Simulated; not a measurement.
# linear Te chain: one bond drawn out

How fast does the current decay across a gap in a linear Te chain?

Method: DFT RPBE, plane waves, PAW; relaxation of a chain's period, in the first sound run; inputs show where later runs differ.

### Step 1. Set-up

The cell holds 1 atom: 1 Te. Its edges and angles: a = 7.500 Å, b = 7.500 Å, c = 2.567 Å, α = 90.0°, β = 90.0°, γ = 90.0°. Vacuum lies along a and b. The structure's axis is c.

### Step 2. Relaxation of atoms and period

Band widths follow the bond lengths, so the chain is relaxed first. The atoms and the third cell vector are free; the box across stays fixed as vacuum. Moments are seeded so that a magnetic state can form if it lies lower. A Fermi-Dirac smearing is set since the result may be a metal. The pressure printed is a third of the stress's trace over the whole box, vacuum included; only the stress along the axis is relaxed.

The input, input.yaml:

```yaml
crystal:
  lattice:
    - [7.5, 0.0, 0.0]
    - [0.0, 7.5, 0.0]
    - [0.0, 0.0, 2.5668]
  atoms:
    - { symbol: Te, position: [0.5, 0.5, 0.0], spin: 0.3 }
magnetization:
  spin_polarized: true
kpoints:
  mp_grid: { grid: [1, 1, 32] }
scf:
  occupations: { method: fermi_dirac, width: 0.05 }
hamiltonian:
  xc: rpbe
relax:
  cell: { fix: [a, b, alpha, beta, gamma] }
  max_steps: 60
```

The run is started by

```
> dft run input.yaml --threads 4 --pin off --max-ram 8192MiB --backend cpu --events-out ev --progress --plain --runs-dir out
```

Numbers of over 12 decimals in the logs are rounded to 6 here.

The log of the run:

```text
Engine: dft, x86_64-unknown-linux-gnu
Pseudopotentials: kind: paw
Pseudopotential: Te, paw, valence charge 16, recommended cutoff 420 eV (normal), Te.paw
Functional definition: RPBE
  parameter kappa = 0.804
  parameter beta = 0.066725
  exchange = rpbe_x(kappa = kappa, mu = beta*pi^2/3)
  correlation = pbe_c(beta = beta)
Crystal: 1 atoms, lattice volume = 144.383 Å³
Basis set: ecut = 420 eV, 2849 PW (Γ), exchange–correlation on 108×108×36 points (8 copies of the dense FFT grid, shifted against one another)
Bands: 13, of which v1, the nominal top of the filled ones, is band 8 counted from 1 (7 counted from 0)
Symmetry: 16 space group operations
Space group: P4/mmm (ITA 123), of the structure as read, at distance tolerance 5.2e-5 Å
Magnetic group: BNS 123.339 (UNI 999), of the structure as read, at distance tolerance 5.2e-5 Å
k-points: 17 of 32
Non-local potential: Te, projectors of the file, l = 0: 2, l = 1: 2, l = 2: 2, l = 3: 2
PAW form: soft (Blöchl's): semilocal exchange-correlation on the pseudo side does not see the compensation charge
PAW frozen core: Te, regenerated for the run's functional, and the local potential with it (the file was generated under x = pbe(κ = 0.804, μ = 0.219515), c = pbe(β = 0.066725))
PAW one-centre angular grid: Te, 590 points (default); XC on 64 Gauss nodes
Initial density: superposition of atomic densities (neutral atoms: chi_scale 0, normalization atom)
Starting moments: Σ|m| = 0.3 μB on 1 of 1 site
Initial wavefunctions: pseudopotential atomic-orbital guess
Functional: x = rpbe, c = pbe(β = 0.066725)
iter 1 solved again at ethr=1.46e-4 eV; its pass at ethr=3.10e-3 eV (dr2=2.34e-2 eV) is discarded
SCF iter   1: F=—  HF=-6988.101855 eV  |F-HF|=—  |Δ(HF+E_count)|=         —  Δρ=6.86e-3 (↑6.86e-3 ↓6.84e-3)  dr2=2.57e-2  dr2_m=5.82e-2  M=0.040 μB ∫|m|=0.041 μB  β_m=0.30  ethr=1.46e-4  ⟨swp⟩=1.5  Hψ=3731  notcnv=0
preconditioner: auto → Resta (q_TF=auto, 1.891 Å⁻¹)  ε∞=1.5  [insulator: Δε(μ)=0.302 eV  Ē_g=9.528 eV  σ=0.050 eV  W_gap=0.59  n_scr=20 (ndim 8)  ℏωp=7.0 eV  f_vac=0.655  D(μ)=0.83/eV (n_scr^D=4)  ε∞_Penn≈1.5  vacuum switching on, ρ_ref=6.6e-3 e/Å³]
spin=Collinear: Resta preconditioning applied to the charge; magnetization (m = ρ↑ − ρ↓) channel mixes plain (no charge-response kernel on spin).
SCF iter   2: F=—  HF=-6988.103182 eV  |F-HF|=—  |Δ(HF+E_count)|=   1.33e-3  Δρ=4.89e-3 (↑4.89e-3 ↓4.78e-3)  dr2=1.22e-2  dr2_m=2.90e-2  M=0.034 μB ∫|m|=0.034 μB  β_m=0.30  ethr=1.46e-4  ⟨swp⟩=2.0  Hψ=586  notcnv=0
SCF iter   3: F=—  HF=-6988.103825 eV  |F-HF|=—  |Δ(HF+E_count)|=   6.42e-4  Δρ=3.42e-3 (↑3.42e-3 ↓3.22e-3)  dr2=5.27e-4  dr2_m=1.45e-2  M=0.029 μB ∫|m|=0.029 μB  β_m=0.30  ethr=7.60e-5  ⟨swp⟩=2.4  Hψ=731  notcnv=0
SCF iter   4: F=—  HF=-6988.104962 eV  |F-HF|=—  |Δ(HF+E_count)|=   1.14e-3  Δρ=2.37e-3 (↑2.37e-3 ↓2.33e-3)  dr2=1.27e-4  dr2_m=7.25e-3  M=0.024 μB ∫|m|=0.024 μB  β_m=0.30  ethr=3.30e-6  ⟨swp⟩=2.5  Hψ=627  notcnv=0
SCF iter   5: F=—  HF=-6988.105637 eV  |F-HF|=—  |Δ(HF+E_count)|=   6.75e-4  Δρ=1.68e-3 (↑1.64e-3 ↓1.68e-3)  dr2=4.72e-6  dr2_m=3.64e-3  M=0.020 μB ∫|m|=0.020 μB  β_m=0.30  ethr=7.96e-7  ⟨swp⟩=2.6  Hψ=694  notcnv=0
SCF iter   6: F=—  HF=-6988.106002 eV  |F-HF|=—  |Δ(HF+E_count)|=   3.65e-4  Δρ=1.18e-3 (↑1.17e-3 ↓1.18e-3)  dr2=2.74e-7  dr2_m=1.84e-3  M=0.017 μB ∫|m|=0.017 μB  β_m=0.30  ethr=2.95e-8  ⟨swp⟩=2.0  Hψ=708  notcnv=0
SCF iter   7: F=—  HF=-6988.106200 eV  |F-HF|=—  |Δ(HF+E_count)|=   1.98e-4  Δρ=8.39e-4 (↑8.39e-4 ↓8.38e-4)  dr2=7.08e-8  dr2_m=9.30e-4  M=0.014 μB ∫|m|=0.014 μB  β_m=0.30  ethr=1.71e-9  ⟨swp⟩=2.6  Hψ=691  notcnv=0
Mixer restart at iter 7: flushing history
spin-set hold released at iteration 7 (site moments contracting): the magnetisation degrees of freedom join the quasi-Newton model from the next iteration; the mixer history was flushed
SCF iter   8: F=—  HF=-6988.106310 eV  |F-HF|=—  |Δ(HF+E_count)|=   1.10e-4  Δρ=5.98e-4 (↑5.98e-4 ↓5.98e-4)  dr2=3.66e-8  dr2_m=4.73e-4  M=0.012 μB ∫|m|=0.012 μB  β_m=0.65  ethr=4.43e-10  ⟨swp⟩=3.3  Hψ=820  notcnv=0
SCF iter   9: F=—  HF=-6988.106459 eV  |F-HF|=—  |Δ(HF+E_count)|=   1.50e-4  Δρ=4.62e-5 (↑4.62e-5 ↓4.61e-5)  dr2=9.14e-10  dr2_m=2.82e-6  M=0.004 μB ∫|m|=0.004 μB  β_m=0.82  ethr=2.29e-10  ⟨swp⟩=4.0  Hψ=920  notcnv=0
SCF iter  10: F=—  HF=-6988.106473 eV  |F-HF|=—  |Δ(HF+E_count)|=   1.39e-5  Δρ=2.38e-5 (↑2.38e-5 ↓2.37e-5)  dr2=4.03e-11  dr2_m=7.45e-7  M=0.002 μB ∫|m|=0.002 μB  β_m=0.91  ethr=5.71e-12  ⟨swp⟩=5.3  Hψ=1464  notcnv=0
SCF iter  11: F=—  HF=-6988.106476 eV  |F-HF|=—  |Δ(HF+E_count)|=   2.88e-6  Δρ=1.82e-6 (↑1.75e-6 ↓1.82e-6)  dr2=6.27e-11  dr2_m=4.21e-9  M=0.000 μB ∫|m|=0.000 μB  β_m=0.96  ethr=1.00e-12  ⟨swp⟩=5.3  Hψ=1497  notcnv=0
SCF iter  12: F=—  HF=-6988.106476 eV  |F-HF|=—  |Δ(HF+E_count)|=   1.94e-8  Δρ=1.79e-7 (↑1.79e-7 ↓1.68e-7)  dr2=5.26e-11  dr2_m=2.98e-11  M=0.000 μB ∫|m|=0.000 μB  β_m=0.94  ethr=1.00e-12  ⟨swp⟩=4.0  Hψ=1218  notcnv=0
SCF iter  13: F=-6988.106476 eV  HF=-6988.106476 eV  |F-HF|=1.46e-11  |Δ(HF+E_count)|=  7.64e-11  Δρ=5.09e-8 (↑4.76e-8 ↓5.09e-8)  dr2=1.07e-11  dr2_m=1.44e-12  M=0.000 μB ∫|m|=0.000 μB  ethr=1.00e-12  ⟨swp⟩=2.8  Hψ=926  notcnv=0
WARN: the starting moments were not kept: the SCF closed with an absolute magnetisation of 1.7e-6 μB, where they sum to 0.3 μB in size (1 site). That is at most 0.1 of that sum. Measured as dr2_m measures the in/out step, that magnetisation stands 3.4e-13 eV from none, at or under the dr2_threshold of 1.0e-7 eV: it is no larger than a step whose dr2_m would equal this threshold. The system may hold no moment; this SC [...]
SCF 1 converged in 13 iterations: F = -6988.106476 eV  dr2 = 1.07e-11
  greatest PAW one-centre occupation: 0.998 electrons in one spin orbital (limit 2), on the Te atom at site 0 (counted from 0), in its partial waves of l = 2
relax step   1: F+E_penalty+E_count = -6988.10647632 eV  Δ(F+E_penalty+E_count) = +0.000e0 eV  max|allowed force component| = 0.000e0 eV/Å  Δτ_max = 0.0000 Å  P = +2.639 GPa  Ω = 144.383 Å³  fix = [a, b, alpha, beta, gamma]  reactions: a +0.166, b +0.166 GPa  (13 SCF iters, dr2 threshold 1.00e-7 eV, accepted)
Crystal: 1 atoms, lattice volume = 151.421 Å³
Basis set: ecut = 420 eV, 3017 PW (Γ), exchange–correlation on 108×108×36 points (8 copies of the dense FFT grid, shifted against one another)
Initial density: handed on by an earlier stage of this run
Starting moments: Σ|m| = 0.3 μB on 1 of 1 site; this step starts from the density that it was given
Initial wavefunctions: those handed on with the density
[...]
iter 7 did not close the SCF: its close was put off for a magnetic moment that had not settled (scf_convergence_deferred on its scf_iter line)
SCF iter   7: F=-6988.337896 eV  HF=-6988.337896 eV  |F-HF|=3.55e-11  |Δ(HF+E_count)|=  4.66e-10  Δρ=1.13e-7 (↑1.13e-7 ↓1.08e-7)  dr2=9.93e-13  dr2_m=1.70e-11  M=-0.000 μB ∫|m|=0.000 μB  β_m=0.94  ethr=1.00e-12  ⟨swp⟩=1.0  Hψ=1202  notcnv=0
SCF iter   8: F=-6988.337896 eV  HF=-6988.337896 eV  |F-HF|=9.09e-13  |Δ(HF+E_count)|=  7.28e-11  Δρ=2.85e-8 (↑2.28e-8 ↓2.85e-8)  dr2=3.60e-13  dr2_m=7.95e-13  M=-0.000 μB ∫|m|=0.000 μB  ethr=1.00e-12  ⟨swp⟩=1.0  Hψ=1106  notcnv=0
the starting moments were not kept: the SCF closed with an absolute magnetisation of 2.7e-6 μB, where they sum to 0.3 μB in size (1 site). That is at most 0.1 of that sum. Measured as dr2_m measures the in/out step, that magnetisation stands 1.0e-12 eV from none, at or under the dr2_threshold of 1.0e-7 eV: it is no larger than a step whose dr2_m would equal this threshold.
SCF 3 converged in 8 iterations: F = -6988.337896 eV  dr2 = 3.60e-13
relax step   3: F+E_penalty+E_count = -6988.33789552 eV  Δ(F+E_penalty+E_count) = -2.529e-2 eV  max|allowed force component| = 0.000e0 eV/Å  Δτ_max = 0.0000 Å  P = +0.335 GPa  Ω = 154.314 Å³  energy of the carried Pulay correction = -3.851e-4 eV  fix = [a, b, alpha, beta, gamma]  reactions: a +0.169, b +0.169 GPa  (8 SCF iters, dr2 threshold 1.00e-7 eV, accepted)
[...]
relax step   4: F+E_penalty+E_count = -6988.34104517 eV  Δ(F+E_penalty+E_count) = -3.150e-3 eV  max|allowed force component| = 0.000e0 eV/Å  Δτ_max = 0.0000 Å  P = +0.116 GPa  Ω = 155.885 Å³  energy of the carried Pulay correction = -4.444e-4 eV  fix = [a, b, alpha, beta, gamma]  reactions: a +0.169, b +0.169 GPa  (7 SCF iters, dr2 threshold 1.00e-7 eV, accepted)
Basis set: ecut = 420 eV, 3089 PW (Γ), exchange–correlation on 108×108×40 points (8 copies of the dense FFT grid, shifted against one another)
Initial wavefunctions: pseudopotential atomic-orbital guess (no wavefunctions were taken with the density)
iter 1 solved again at ethr=6.89e-7 eV; its pass at ethr=3.10e-3 eV (dr2=1.10e-4 eV) is discarded
SCF iter   1: F=—  HF=-6988.340706 eV  |F-HF|=—  |Δ(HF+E_count)|=         —  Δρ=8.14e-5 (↑8.14e-5 ↓8.14e-5)  dr2=1.32e-6  dr2_m=1.16e-11  M=-0.000 μB ∫|m|=0.000 μB  β_m=0.30  ethr=6.89e-7  ⟨swp⟩=3.2  Hψ=4191  notcnv=0
preconditioner: auto → none  [insulator: Δε(μ)=0.165 eV  Ē_g=10.369 eV  σ=0.050 eV  W_gap=0.62  n_scr=12 (ndim 8)  ℏωp=7.3 eV  f_vac=0.664  D(μ)=1.28/eV (n_scr^D=8)  ε∞_Penn≈1.5]
SCF iter   2: F=—  HF=-6988.341315 eV  |F-HF|=—  |Δ(HF+E_count)|=   6.09e-4  Δρ=5.70e-5 (↑5.70e-5 ↓5.70e-5)  dr2=5.37e-7  dr2_m=8.95e-12  M=-0.000 μB ∫|m|=0.000 μB  β_m=0.55  ethr=8.27e-9  ⟨swp⟩=2.6  Hψ=760  notcnv=0
SCF iter   3: F=—  HF=-6988.341408 eV  |F-HF|=—  |Δ(HF+E_count)|=   9.24e-5  Δρ=9.23e-6 (↑9.22e-6 ↓9.23e-6)  dr2=5.13e-8  dr2_m=2.97e-12  M=-0.000 μB ∫|m|=0.000 μB  β_m=0.75  ethr=3.36e-9  ⟨swp⟩=2.9  Hψ=938  notcnv=0
SCF iter   4: F=—  HF=-6988.341432 eV  |F-HF|=—  |Δ(HF+E_count)|=   2.40e-5  Δρ=1.09e-6 (↑1.08e-6 ↓1.09e-6)  dr2=1.45e-9  dr2_m=1.02e-12  M=-0.000 μB ∫|m|=0.000 μB  β_m=0.75  ethr=3.20e-10  ⟨swp⟩=2.1  Hψ=558  notcnv=0
SCF iter   5: F=—  HF=-6988.341431 eV  |F-HF|=—  |Δ(HF+E_count)|=   1.86e-7  Δρ=1.47e-7 (↑1.47e-7 ↓1.36e-7)  dr2=2.58e-10  dr2_m=4.02e-13  M=-0.000 μB ∫|m|=0.000 μB  β_m=0.66  ethr=9.03e-12  ⟨swp⟩=3.0  Hψ=780  notcnv=0
SCF iter   6: F=—  HF=-6988.341461 eV  |F-HF|=—  |Δ(HF+E_count)|=   2.96e-5  Δρ=1.96e-7 (↑1.87e-7 ↓1.96e-7)  dr2=2.10e-10  dr2_m=2.61e-13  M=-0.000 μB ∫|m|=0.000 μB  β_m=0.67  ethr=1.61e-12  ⟨swp⟩=3.1  Hψ=844  notcnv=0
SCF iter   7: F=—  HF=-6988.341461 eV  |F-HF|=—  |Δ(HF+E_count)|=   1.64e-9  Δρ=1.28e-7 (↑1.20e-7 ↓1.28e-7)  dr2=1.22e-10  dr2_m=1.43e-13  M=-0.000 μB ∫|m|=0.000 μB  β_m=0.83  ethr=1.31e-12  ⟨swp⟩=2.0  Hψ=521  notcnv=0
SCF iter   8: F=—  HF=-6988.341461 eV  |F-HF|=—  |Δ(HF+E_count)|=  5.50e-10  Δρ=7.01e-8 (↑6.55e-8 ↓7.01e-8)  dr2=3.46e-11  dr2_m=4.18e-14  M=-0.000 μB ∫|m|=0.000 μB  β_m=0.92  ethr=1.00e-12  ⟨swp⟩=1.8  Hψ=494  notcnv=0
SCF iter   9: F=-6988.341461 eV  HF=-6988.341461 eV  |F-HF|=3.46e-11  |Δ(HF+E_count)|=  2.99e-10  Δρ=1.99e-8 (↑1.88e-8 ↓1.99e-8)  dr2=2.50e-12  dr2_m=3.47e-15  M=-0.000 μB ∫|m|=0.000 μB  ethr=1.00e-12  ⟨swp⟩=5.7  Hψ=1527  notcnv=0
the starting moments were not kept: the SCF closed with an absolute magnetisation of 2.1e-7 μB, where they sum to 0.3 μB in size (1 site). That is at most 0.1 of that sum. Measured as dr2_m measures the in/out step, that magnetisation stands 6.2e-15 eV from none, at or under the dr2_threshold of 1.0e-11 eV: it is no larger than a step whose dr2_m would equal this threshold.
SCF 5 converged in 9 iterations: F = -6988.341461 eV  dr2 = 2.50e-12
relax step   5: F+E_penalty+E_count = -6988.34146101 eV  Δ(F+E_penalty+E_count) = -4.158e-4 eV  max|allowed force component| = 0.000e0 eV/Å  Δτ_max = 0.0000 Å  P = +0.116 GPa  Ω = 155.885 Å³  fix = [a, b, alpha, beta, gamma]  reactions: a +0.168, b +0.168 GPa  stress off target by 1.26e-2 GPa on what of the cell is left free  SCF on the basis re-selected at this cell (its energy is not comparable with the rows above)  (9 SCF iters)
basis re-selected at this cell: Δ(F+E_penalty+E_count) = -4.158e-4 eV, ΔP = -0.000 GPa vs the last step (what re-selecting the basis moved, of the pressure what is left beyond the Pulay correction that the steps carried, after the strain that the cell walked since its last selection, with what the two solves' SCF thresholds leave and, on support functions, any second-order correction that the steps lacked; it is no measure of the basis error at this ecutwfc). The dense FFT grid was sized anew with the basis: this SCF ran on 54×54×20 points, the steps before it on 54×54×18, so part of this shift can come from that change (see relax.cell in the input reference). [rest of the remark cut]
SCF converged after 9 iterations
Magnetization: -0.0000 μB (8.0000 up, 8.0000 down)
Absolute magnetization: 0.0000 μB (∫|ρ↑−ρ↓|, with the PAW one-centre terms)
Spin contamination: 0.0000 ħ² per cell (⟨S²⟩ above its minimum at these occupations)
Per-site moments (μB) at R_I (Å): [(-1.0935434362594774e-7, 1.143154)]
Free energy (F): -6988.341461 eV
Harris-Foulkes:  -6988.341461 eV  (|F-HF|=3.46e-11)
Internal energy: -6988.331398 eV  (E = F + TS)
E sigma→0 (E₀):  -6988.336429 eV
Entropy (-TS):   -0.010063 eV (-10.063 meV/atom)
Fermi energy:    -2.161495 eV
--- Per-component energies (eV) ---
  E_band       = -430.925641
  E_kinetic    = 178.888242
  E_local      = -3159.723715  (includes V_loc(G=0)·N_el)
  E_nonlocal   = -311.269029
  E_hartree    = 1671.236521
  E_xc         = -123.255559
  E_vxc        = -102.165054  (∫ρ·V_xc dr)
  E_paw        = -4671.031505  (= ΣΔE_a)
  E_vpaw       = -379.129031  (= ΣTr[D̂ρ^β])
  E_aug_tail   = -0.000186  (compensation charges beyond the density's cutoff)
  E_ewald      = -573.137182
  E_core_change = -0.038984  (= ΣΔE_core)
  E_smearing   = -0.010063  (= −TS)
  E_closure    = -0.000000  (closes the sum)
  Σ components = -6988.341461   (vs F -6988.341461, Δ=0.00e0)
--- Forces (eV/Å), atoms counted from 1 ---
  atom   1  Te     0.00000000     0.00000000     0.00000000
  max |Σ_I F_I| component: 5.05e-29 eV/Å
--- Stress (GPa, compression-positive) ---
        0.168162       0.000000       0.000000
        0.000000       0.168162       0.000000
        0.000000       0.000000       0.012583
  P = ⅓ Tr σ = 0.1163 GPa (1.163 kbar)
--- Relaxed structure (4 steps of the walk, 4 accepted, 1 SCFs on fresh bases) ---
  F+E_penalty+E_count = -6988.34146101 eV   max|allowed force component| = 0.000e0 eV/Å   (the final SCF, on the basis selected at the relaxed cell)
  cell:  # Å, volume = 155.8846 Å³
    - [7.5, 0.0, 0.0]
    - [0.0, 7.5, 0.0]
    - [0.0, 0.0, 2.771282]
  atoms:
    - { symbol: Te, position: [0.5, 0.5, 0.0] }
```

It took 6.7 s on 4 threads of Intel Xeon 6975P-C (Granite Rapids), shared host; peak memory 0.47 GiB.

The steps of the relaxation:

```csv
step,energy less that of the first step (eV),largest force component (eV/Å),pressure (GPa),volume (Å³)
1,0.0000,0.0000,2.64,144.38
2,-0.2061,0.0000,0.85,151.42
3,-0.2314,0.0000,0.34,154.31
4,-0.2346,0.0000,0.12,155.88
5*,-0.2350,0.0000,0.12,155.88
```

Relaxation steps marked * repeat the geometry before them on a plane-wave basis chosen anew for their cell, so energy and pressure can jump there.

```csv
cell as run,before,after,change
c (Å),2.567,2.771,+8.0 %
```

Final coordinates:

```xyz
1
Lattice="7.5000 0.0000 0.0000 0.0000 7.5000 0.0000 0.0000 0.0000 2.7713" Properties=species:S:1:pos:R:3
Te    3.7500    3.7500    0.0000
```

Numbers from this step:

```
energy at zero smearing    : -6988.3364 eV
cell length along the wire : 2.771 Å
```

The cell's length comes to 2.771 Å with no moment.

(Continued in part 2 of 4.)

[Logs are printed without paths, hosts, clocks, repeated set-up lines and the standing remarks that a program may print on its own settings, such as how far it seeks lower states.]

[Hosts, paths, dates, database ids (printed as entryN), source tags and the programs' standing remarks are cut or masked in the printed files.]
